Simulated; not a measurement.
## HfPbSO2 (built on the sites of a database entry of HfPbO3): converging a phonon calculation

How do the frequencies of HfPbSO2 (built on the sites of a database entry of HfPbO3) move with q mesh, k mesh and cutoff?

Main program and level: unnamed code; DFT PBEsol, scalar-relativistic, plane waves, PAW.

The structure was built from a prototype and need not be the compound's stable phase.

**1. The structure**

It takes space group P4/mmm (No. 123, tetragonal). The conventional cell has a = 4.096 Å, b = 4.096 Å, c = 5.112 Å, α = 90.00°, β = 90.00°, γ = 90.00°. Nearest to Hf lie 4 O at 2.05 Å and 2 S at 2.56 Å. Pb has 4 S at 2.90 Å nearest. Nearest to S lie 2 Hf at 2.56 Å and 4 Pb at 2.90 Å. Nearest to O lie 2 Hf at 2.05 Å. Farther neighbours and most contacts between anions are not listed.

**2. Tight relaxation**

The k mesh is raised to 10×12×12 since a zone-centre run on the first mesh warned that it was too coarse for the force constants, and the cell is relaxed again on it.

Contents of input.yaml:

```yaml
crystal:
  lattice:
    - [5.112178333, 0.0, 0.0]
    - [0.0, 4.0961771875, 0.0]
    - [0.0, 0.0, 4.0961771875]
  atoms:
    - { symbol: Hf, position: [0.5, 0.5, 0.5] }
    - { symbol: Pb, position: [0.0, 0.0, 0.0] }
    - { symbol: S, position: [0.0, 0.5, 0.5] }
    - { symbol: O, position: [0.5, 0.0, 0.5] }
    - { symbol: O, position: [0.5, 0.5, 0.0] }
kpoints:
  mp_grid: { grid: [10, 12, 12] }
hamiltonian:
  xc: pbesol
scf:
  occupations: { method: fixed }
output:
  forces: true
  stress: true
  eigenvalues: true
relax:
  adjacent_minimum: "off"
  f_tol: 0.001
  max_steps: 60
  cell: { stress_tol: 0.01 }
```

Launch:

```bash
$ dft run input.yaml --threads 8 --pin off --max-ram 14336MiB --backend cpu --events-out ev --progress --plain --runs-dir out
```

Numbers of over 12 decimals in the logs are rounded to 6 here.

Log:

```text
Engine: dft, x86_64-unknown-linux-gnu
Pseudopotentials: kind: paw
Pseudopotential: Hf, paw, valence charge 26, recommended cutoff 420 eV (normal), Hf.paw
Pseudopotential: Pb, paw, valence charge 14, recommended cutoff 420 eV (normal), Pb.paw
Pseudopotential: S, paw, valence charge 6, recommended cutoff 420 eV (normal), S.paw
[...]
cell:  # Å, volume = 85.7755 Å³
    - [5.112178333, 0.0, 0.0]
    - [0.0, 4.0961771875, 0.0]
    - [0.0, 0.0, 4.0961771875]
  atoms:
    - { symbol: Hf, position: [0.5, 0.500000, 0.500000] }
    - { symbol: Pb, position: [0.0, 0.0, 0.0] }
    - { symbol: S, position: [0.0, 0.500000, 0.500000] }
    - { symbol: O, position: [0.5, 0.0, 0.500000] }
    - { symbol: O, position: [0.5, 0.500000, 0.0] }
[key lines of the parts left out:]
SCF converged after 7 iterations
Free energy (F): -29364.433566 eV
Fermi energy:    10.665416 eV
P = ⅓ Tr σ = -0.0063 GPa (-0.063 kbar)
```

Wall time 2.7 s (8 threads of AMD EPYC 9R45, shared host); peak memory 0.93 GiB.

Little changed from the start: no atom moved by 0.005 Å and no cell edge by 0.1 %.

Numbers from this step:

```yaml
pressure: -0.006286 GPa
gap_on_the_k_mesh: 1.335 eV
volume_per_atom: 17.16 Å³
direct_gap_on_mesh: 1.381 eV
```

The forces vanish by symmetry and the pressure is -0.006 GPa, within the tolerances set. The cell now holds 17.16 Å³/atom.

**3. The dispersion**

The mesh has a single point along some directions, so zone-edge points there are not solved. Linear response on a 1×2×2 q mesh gives force constants as far as a supercell of that size would, and the tensors from the zone-centre run are typed in so that the long-range dipole term is interpolated apart.

input.yaml, the sections that differ from step 2:

```yaml
output:
  eigenvalues: true
phonons:
  method: dfpt
  qmesh: [1, 2, 2]
  temperatures: { t_max: 1000, t_step: 50 }
  qpath:
    path:
      - [[0.0, 0.0, 0.0], [0.0, 0.0, 0.5], [0.0, 0.5, 0.5], [0.0, 0.0, 0.0], [0.5, 0.0, 0.0], [0.5, 0.0, 0.5], [0.5, 0.5, 0.5], [0.5, 0.0, 0.0]]
      - [[0.0, 0.0, 0.5], [0.5, 0.0, 0.5]]
      - [[0.0, 0.5, 0.5], [0.5, 0.5, 0.5]]
    npoints: 10
  non_analytic_term:
    high_frequency_dielectric_tensor: [[7.0605, 0.0, 0.0], [0.0, 10.8968, 0.0], [0.0, 0.0, 10.8968]]
    born_effective_charges:
      - { species: Hf, tensor: [[5.0625, 0.0, 0.0], [0.0, 6.4769, 0.0], [0.0, 0.0, 6.4769]] }
      - { species: Pb, tensor: [[2.9062, 0.0, 0.0], [0.0, 5.1364, 0.0], [0.0, 0.0, 5.1364]] }
      - { species: S, tensor: [[-3.2563, 0.0, 0.0], [0.0, -3.9508, 0.0], [0.0, 0.0, -3.9508]] }
      - { species: O, tensor: [[-2.3562, 0.0, 0.0], [0.0, -5.9153, 0.0], [0.0, 0.0, -1.7472]] }
      - { species: O, tensor: [[-2.3562, 0.0, 0.0], [0.0, -1.7472, 0.0], [0.0, 0.0, -5.9153]] }
    source: "zone-centre run at this cell"
# crystal, kpoints, hamiltonian, scf: as in step 2
# relax: removed
```

Log:

```text
[...]
Crystal: 5 atoms, lattice volume = 85.776 Å³
Basis set: ecut = 420 eV, 1673 PW (Γ), exchange–correlation on 72×60×60 points (8 copies of the dense FFT grid, shifted against one another)
Bands: 35, of which v1, the nominal top of the filled ones, is band 29 counted from 1 (28 counted from 0)
Symmetry: 16 space group operations
k-points: 168 of 1440
[...]
SCF iter   1: F=—  HF=-29364.466594 eV  |F-HF|=—  |Δ(HF+E_count)|=         —  Δρ=1.18e-2  dr2=1.20e-1  ethr=1.77e-3  ⟨swp⟩=4.9  Hψ=19705  notcnv=0  defer=616
[...]
SCF iter  12: F=-29364.433566 eV  HF=-29364.433566 eV  |F-HF|=7.28e-12  |Δ(HF+E_count)|=  1.09e-11  Δρ=7.78e-8  dr2=4.58e-12  ethr=1.00e-12  ⟨swp⟩=5.2  Hψ=24868  notcnv=0
SCF 1 converged in 12 iterations: F = -29364.433566 eV  dr2 = 4.58e-12
[...]
NSCF: frozen V_eff on 168 k-points
[...]
DFPT response loops at q = (0, 0, 0) (fractional): preconditioner auto → Resta (q_TF=auto, 2.556 Å⁻¹)  ε∞=6.7 (no band partly filled); β = 1.00, the filter's whole step (`scf.mixing.beta` (0.50) is not read by the response loops at its default; to damp them type it under 1.00, their step now; it binds the ground state too); Broyden in place of MSR1
[...]
SCF converged after 12 iterations
Free energy (F): -29364.433566 eV
[...]
Internal energy: -29364.433566 eV  (E = F + TS)
E sigma→0 (E₀):  -29364.433566 eV
Fermi energy:    10.665416 eV
[...]
--- Band table (eV; the first three rows and the last of 168) ---
  k-point 0: bands = [... 25 lower, 9.1767, 9.8795, 9.9152, 9.9152, 13.0212, 13.0212, 14.2505, 14.3143, ... 2 higher]
  k-point 1: bands = [... 25 lower, 9.0900, 9.7428, 9.8209, 9.8468, 13.0288, 13.1919, 14.2546, 14.4621, ... 2 higher]
  k-point 2: bands = [... 25 lower, 9.0358, 9.4512, 9.7047, 9.7410, 13.0496, 13.5275, 14.2461, 14.7887, ... 2 higher]
  k-point 167: bands = [... 25 lower, 6.6768, 9.2305, 9.2305, 10.5232, 14.3209, 16.2826, 16.2826, 16.7161, ... 2 higher]
--- Phonons (Γ-DFPT): 9 representative perturbations + reference (Σ response iterations 27) ---
  ASR residual: 8.565e-5 → 0.000e0 eV/Å²; symmetrization residual: 4.829e-6 eV/Å²
  ASR residual per site (eV/Å²): 1.42e-5 6.80e-6 2.97e-5 8.57e-5 8.57e-5
  Γ frequencies (cm⁻¹): -169.98 -120.84 -10.35 -10.35 0.00 0.00 0.00 118.60 118.60 127.27 166.64 166.64 342.56 489.67 489.67
--- Phonons (arbitrary-q DFPT): 3 irreducible q on the 1×2×2 mesh ---
  q = [0.0000, 0.0000, 0.0000] (star 1, of the zone-centre solve; hermiticity 7.77e-7, symmetrization 1.01e-12): -169.98 -120.84 -10.35 -10.35 -0.00 0.00 0.00 118.60 118.60 127.27 166.64 166.64 342.56 489.67 489.67
  q = [0.0000, 0.0000, -0.5000] (star 2, 15 solved perturbations on 294 of 1440 k-point pairs; hermiticity 4.09e-7, symmetrization 5.19e-14): -123.44 -71.76 51.08 63.36 93.72 109.54 169.34 179.16 216.04 232.17 255.05 289.64 335.53 478.25 757.55
  q = [0.0000, -0.5000, -0.5000] (star 1, 9 solved perturbations in 2268 linear systems a pass and spin channel, the states on 294 of 1440 k-point pairs; hermiticity 6.65e-8, symmetrization 3.76e-13): -126.32 -51.50 47.23 47.23 80.47 135.12 135.12 170.90 170.90 209.32 209.32 326.92 366.21 600.49 811.30
  sum rule: each row above includes the acoustic sum rule's correction from the zone centre's row sums; it moved no ω² by more than (1.21 cm⁻¹)²
  mesh force constants: q→R imaginary residual 5.55e-46; ASR residual 8.565e-5 → 0.000e0 eV/Å²; symmetrization residual 1.066e-14 eV/Å²
  interpolated dispersion: 94 rows × 15 modes
  density of states and harmonic sums: on the 12×16×16 q-mesh, interpolated from the force constants of a 1×2×2 supercell (with the dipole–dipole term of supplied tensors)
  largest difference from the sums on the solved wave vectors: F 2.40e-1 eV, S 3.44e-4 and C_V 1.03e-4 eV/K
  zero-point energy: 0.189994 eV/cell   skipped modes (ω ≤ 0): 667, of them read as no rigid motion or as one in doubt: 664 (2.049e0 modes/cell left out, lowest -169.98 cm⁻¹)   left out of the sums: 1.37e-1 of the cell's modes: C_V's classical limit lies that fraction below 3 k_B per atom; for a crystal, a wire or a layer, F and S can be off by more, and a phonons.interpolated_qmesh denser along its periods is the remedy for the sampling
```

Wall time 1.8 min (8 threads); peak memory 2.7 GiB; 13 min of CPU time.

Numbers from this step:

```
sum-rule residual before enforcement                          : 8.57e-5 eV/Å²
point group                                                   : 4/mmm
highest optical mode at the zone centre (no LO-TO term)       : 489.7 cm⁻¹
lowest optical zone-centre mode                               : -170.0 cm⁻¹
lowest mode on the q mesh (acoustic modes at Γ apart)         : -170.0 cm⁻¹
highest frequency at a solved wavevector (no LO-TO term at Γ) : 811.3 cm⁻¹
```

Frequencies (cm⁻¹) solved at each irreducible wavevector; negative means imaginary. Frequencies by wavevector, by row:

```tsv
q in reciprocal lattice units	star	mode 1	mode 2	mode 3	mode 4	mode 13	mode 14	mode 15
0 0 0	1	-170	-120.8	-10.3	-10.3	342.6	489.7	489.7
0 0 -0.5	2	-123.4	-71.8	51.1	63.4	335.5	478.2	757.5
0 -0.5 -0.5	1	-126.3	-51.5	47.2	47.2	366.2	600.5	811.3
```

Symmetry leaves 3 wavevectors to solve. The lowest mode among them, the acoustic zeros apart, lies at Γ and is imaginary, 170.0i cm⁻¹, so the energy falls along it.

**4. Another k mesh, k-mesh 3×4×4**

The k mesh is changed to 3×4×4 on a small fixed q mesh, to find the coarsest that serves.

input.yaml, the sections that differ from step 3:

```yaml
kpoints:
  mp_grid: { grid: [3, 4, 4] }
phonons:
  method: dfpt
  dielectric: true
  rigid_motions: translations
  qmesh: [1, 2, 2]
  temperatures: { t_max: 1000, t_step: 50 }
  qpath:
    path:
      - [[0.0, 0.0, 0.0], [0.0, 0.0, 0.5], [0.0, 0.5, 0.5], [0.0, 0.0, 0.0], [0.5, 0.0, 0.0], [0.5, 0.0, 0.5], [0.5, 0.5, 0.5], [0.5, 0.0, 0.0]]
      - [[0.0, 0.0, 0.5], [0.5, 0.0, 0.5]]
      - [[0.0, 0.5, 0.5], [0.5, 0.5, 0.5]]
    npoints: 10
# crystal, hamiltonian, scf, output: as in step 3
```

Log:

```text
[...]
Crystal: 5 atoms, lattice volume = 85.776 Å³
Basis set: ecut = 420 eV, 1673 PW (Γ), exchange–correlation on 72×60×60 points (8 copies of the dense FFT grid, shifted against one another)
Bands: 35, of which v1, the nominal top of the filled ones, is band 29 counted from 1 (28 counted from 0)
Symmetry: 16 space group operations
k-points: 26 of 48 (irreducible under 1 space group operation, time reversal used)
[...]
SCF iter   1: F=—  HF=-29364.402032 eV  |F-HF|=—  |Δ(HF+E_count)|=         —  Δρ=1.12e-2  dr2=1.02e-1  ethr=1.77e-3  ⟨swp⟩=4.9  Hψ=3050  notcnv=0  defer=95
[...]
SCF iter  11: F=-29364.374153 eV  HF=-29364.374153 eV  |F-HF|=7.28e-12  |Δ(HF+E_count)|=  1.09e-11  Δρ=9.21e-8  dr2=6.32e-12  ethr=1.00e-12  ⟨swp⟩=5.9  Hψ=4145  notcnv=0
SCF 1 converged in 11 iterations: F = -29364.374153 eV  dr2 = 6.32e-12
[...]
DFPT response loops at Γ: preconditioner auto → Resta (q_TF=auto, 2.556 Å⁻¹)  ε∞=6.6 (no band partly filled); β = 1.00, the filter's whole step (`scf.mixing.beta` (0.50) is not read by the response loops at its default; to damp them type it under 1.00, their step now; it binds the ground state too); Broyden in place of MSR1
── the response to a field inside a basis, on 8×8×8 k-points: an SCF that follows is theirs, and a resumed run solves both again ──
Bands: 30, of which v1, the nominal top of the filled ones, is band 29 counted from 1 (28 counted from 0)
k-points: 40 of 512
[...]
Eigensolver: Dense (40 Hₖ)
SCF iter   1: F=—  HF=-29364.413377 eV  |F-HF|=—  |Δ(HF+E_count)|=         —  Δρ=9.87e-4  dr2=1.15e-3  ethr=1.00e-1
[...]
SCF iter   7: F=-29364.413041 eV  HF=-29364.413041 eV  |F-HF|=2.62e-10  |Δ(HF+E_count)|=   4.76e-8  Δρ=1.47e-6  dr2=2.74e-9  ethr=6.70e-11
SCF 1 converged in 7 iterations: F = -29364.413041 eV  dr2 = 2.74e-9
[...]
WARN: field response: ε∞ stands inside a basis, on 8×8×8 points; the force constants stand on the 3×4×4 k-mesh, whose period is 7.83 times the interband length at k = (0.3333, 0.0000, -0.5000), direct gap 2.169 eV, under 14: take them and everything formed from them as unconverged, and compare with a denser kpoints.mp_grid
[...]
SCF converged after 11 iterations
Free energy (F): -29364.374153 eV
[...]
Internal energy: -29364.374153 eV  (E = F + TS)
E sigma→0 (E₀):  -29364.374153 eV
Fermi energy:    10.636557 eV
[...]
--- Band table (eV; the first three rows and the last of 26) ---
  k-point 0: bands = [... 25 lower, 9.1777, 9.8937, 9.9153, 9.9153, 13.0115, 13.0115, 14.2473, 14.3005, ... 2 higher]
  k-point 1: bands = [... 25 lower, 9.0823, 9.2679, 9.6106, 9.7213, 13.0687, 13.6844, 13.9879, 14.5463, ... 2 higher]
  k-point 2: bands = [... 25 lower, 9.0169, 9.6970, 9.7257, 10.6366, 12.0056, 13.1282, 13.4716, 13.5212, ... 2 higher]
  k-point 25: bands = [... 25 lower, 8.3422, 9.1934, 9.7695, 9.9045, 12.6907, 13.7131, 14.9072, 15.5260, ... 2 higher]
--- Phonons (Γ-DFPT): 9 representative perturbations + reference, on 26 of 48 k-points (Σ response iterations 33) ---
  k mesh reduced under 1 symmetry operation, with k and −k counted as one. Each operation leaves every solved perturbation unchanged. A smaller set is not considered because the run solves the response to a homogeneous field
  ASR residual: 9.163e-5 → 0.000e0 eV/Å²; symmetrization residual: 1.381e-5 eV/Å²
  ASR residual per site (eV/Å²): 1.20e-5 1.47e-5 5.36e-5 9.16e-5 9.16e-5
[...]
ε∞ (high-frequency dielectric tensor):
        7.059597     0.000000    -0.000000
        0.000000    10.892988    -0.000000
       -0.000000    -0.000000    10.892988
  softest optical mode at Γ: -195.28 cm⁻¹; the repairs (sum rule, projections) moved no ω² at Γ by more than (2.25 cm⁻¹)²
  Born effective charges Z* (e; rows j = field, columns β = displacement):
    site 0:
         5.06136   -0.00000   -0.00000
        -0.00000    6.47458    0.00000
        -0.00000    0.00000    6.47458
    site 1:
         2.90542    0.00000   -0.00000
         0.00000    5.14519   -0.00000
        -0.00000   -0.00000    5.14519
    site 2:
        -3.25359   -0.00000    0.00000
        -0.00000   -3.95920    0.00000
         0.00000    0.00000   -3.95920
    site 3:
        -2.35659   -0.00000    0.00000
        -0.00000   -5.91221   -0.00000
         0.00000    0.00000   -1.74836
    site 4:
        -2.35659    0.00000    0.00000
         0.00000   -1.74836    0.00000
         0.00000   -0.00000   -5.91221
  Z* charge neutrality: 3.934e-3 e pre-enforcement
  solved inside a basis spanned on kpoints, on 8×8×8 k-points, its susceptibility summed on 10×12×12: ε∞ is read to err by 4.3e-2, Z* by 4.4e-2 e (field_mesh: kpoints solves on kpoints); Z* is corrected for what the basis lacks
  optical modes at Γ without the LO–TO term, one row a degenerate level:
      ω (cm⁻¹)  modes    IR ((D/Å)²/amu)
       -195.28      1             0.0000
       -136.95      1            17.7596
        -26.24      2            12.3684
         91.38      2            63.5662
        100.85      1             7.8406
        154.08      2             1.6420
        338.32      1             2.2852
        486.01      2            71.3407
  optical modes at Γ + LO–TO along q̂ = [1.0000, 0.0000, 0.0000]:
      ω (cm⁻¹)  modes    IR ((D/Å)²/amu)
       -195.28      1             0.0000
        -32.33      1             0.6767
        -26.24      2            12.3684
         91.38      2            63.5662
        154.08      2             1.6420
        263.17      1            14.2494
        368.61      1            12.9593
        486.01      2            71.3407
  optical modes at Γ + LO–TO along q̂ = [0.0000, 1.0000, 0.0000]:
      ω (cm⁻¹)  modes    IR ((D/Å)²/amu)
       -195.28      1             0.0000
       -136.95      1            17.7596
        -26.24      1             6.1842
         24.85      1             0.0461
         91.38      1            31.7831
        100.85      1             7.8406
[...]
optical modes at Γ + LO–TO along q̂ = [0.0000, 0.0000, 1.0000]:
      ω (cm⁻¹)  modes    IR ((D/Å)²/amu)
       -195.28      1             0.0000
       -136.95      1            17.7596
        -26.24      1             6.1842
         24.85      1             0.0461
         91.38      1            31.7831
        100.85      1             7.8406
        152.58      1             0.0477
        154.08      1             0.8210
        259.38      1            15.7619
        338.32      1             2.2852
        486.01      1            35.6703
        588.56      1            58.6028
--- Phonons (arbitrary-q DFPT): 3 irreducible q on the 1×2×2 mesh ---
[...]
interpolated dispersion: 94 rows × 15 modes
[...]
```

It took 19 s on 8 threads; peak memory 1 GiB; 2.1 min of CPU time.

The run finished; it serves as a test, and its numbers are not taken as the result.

(Part 1 of 2 ends here.)

[Logs are printed without paths, hosts, clocks, repeated set-up lines and the standing remarks that a program may print on its own settings, such as how far it seeks lower states.]

[Hosts, paths, dates, database ids (printed as entryN), source tags and the programs' standing remarks are cut or masked in the printed files.]
